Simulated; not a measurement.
## SnSe2 (model cell, started as fluorite), mode at q = (0, -0.5, -0.5) of 160.3i cm⁻¹, pattern of space group no. 137: energy from the parent against largest atomic shift, fitted and tested on a withheld row

System: SnSe2 (model cell, started as fluorite), mode at q = (0, -0.5, -0.5) of 160.3i cm⁻¹, pattern of space group no. 137, 2 Sn and 4 Se in the cell. Cell as run: a = 4.777, b = 4.777, c = 6.756 Å, angles 90.0, 90.0, 90.0°, 6 atoms. From the study “What SnSe2 (model cell, started as fluorite) distorts into”.

Method: DFT PBEsol, scalar-relativistic, plane waves, PAW. Settings shared by all rows: cutoff 420 eV, Methfessel-Paxton occupations, smearing width 0.2 eV. Each path keeps the symmetry of its pattern, so a lower phase may lie along a pattern not tried. Spin-orbit coupling is left out, which can matter for the heavy elements here. A phonon run warned that its eigensolver left some bands unconverged in a pass. The starting cell was built on a prototype and not taken from a measurement, so the phase need not exist.

Computed values, one withheld:

```
largest atomic shift (Å)  energy from the parent (meV/atom)
                       0                                0.0
                    0.04                               -3.4
                    0.08                              -13.6
                    0.14                              -38.6
                    0.22                              -78.3
                    0.32                                  ?
                    0.45                             -144.8
                     0.6                             -114.5
```

**Question.** Choose a law, fit it, and give the withheld energy from the parent (largest atomic shift = 0.32 Å).

**Law.** Measured from the parent, where it is zero, the energy is expanded in even powers of the amplitude, as for a mode whose two signs are alike. In symbols, E = c2 u² + c4 u⁴ + c6 u⁶, with energy from the parent in meV/atom.

**Fit.** Least squares on 6 rows gives c2 = -2042.89, c4 = 8832.95 and c6 = -11227.3.

```
largest atomic shift (Å)  computed      fit  computed − fit
                    0.04      -3.4    -3.25           -0.15
                    0.08     -13.6   -12.72           -0.88
                    0.14     -38.6   -36.73           -1.87
                    0.22     -78.3   -79.46            1.16
                    0.45    -144.8  -144.71           -0.09
                     0.6    -114.5  -114.51            0.01
```

The quadratic term is negative, so the parent is unstable along this mode; the fit's minimum lies at u = 0.415 Å, 147 meV/atom down.

**Prediction.** At largest atomic shift = 0.32 Å the law predicts -128.63 meV/atom. The computed value is -121.3 meV/atom, 7.33 above the prediction (5.7 % of it). The row lies between fitted rows, so this is an interpolation. The miss is 7.6 times the rms residual of the fit, 0.97.

So the prediction fails: the law follows the fitted rows but not this one.

Measured cost of this study's runs, whether or not they are used above (PBEsol, SnSe2, cutoff 420 eV), all on 4 threads of Arm Neoverse V1, shared host:

| run | atoms | k-mesh | q-mesh | runs | wall time |
| --- | --- | --- | --- | --- | --- |
| SCF | 3 | 6×6×6 | – | 1 | 0.68 s |
| cell relaxation | 3 | 6×6×6 | – | 1 | 3.3 s |
| cell relaxation | 3 | 12×12×12 | – | 2 | 5 to 8.8 s each |
| DFPT phonons | 3 | 12×12×12 | – | 1 | 28 s |
| DFPT phonons | 3 | 12×12×12 | 4×4×4 | 1 | 27 min |
| SCF | 6 | 8×8×6 | – | 9 | 6.7 to 9.5 s each |

[Logs are printed without paths, hosts, clocks, repeated set-up lines and the standing remarks that a program may print on its own settings, such as how far it seeks lower states.]

[Hosts, paths, dates, database ids (printed as entryN), source tags and the programs' standing remarks are cut or masked in the printed files.]
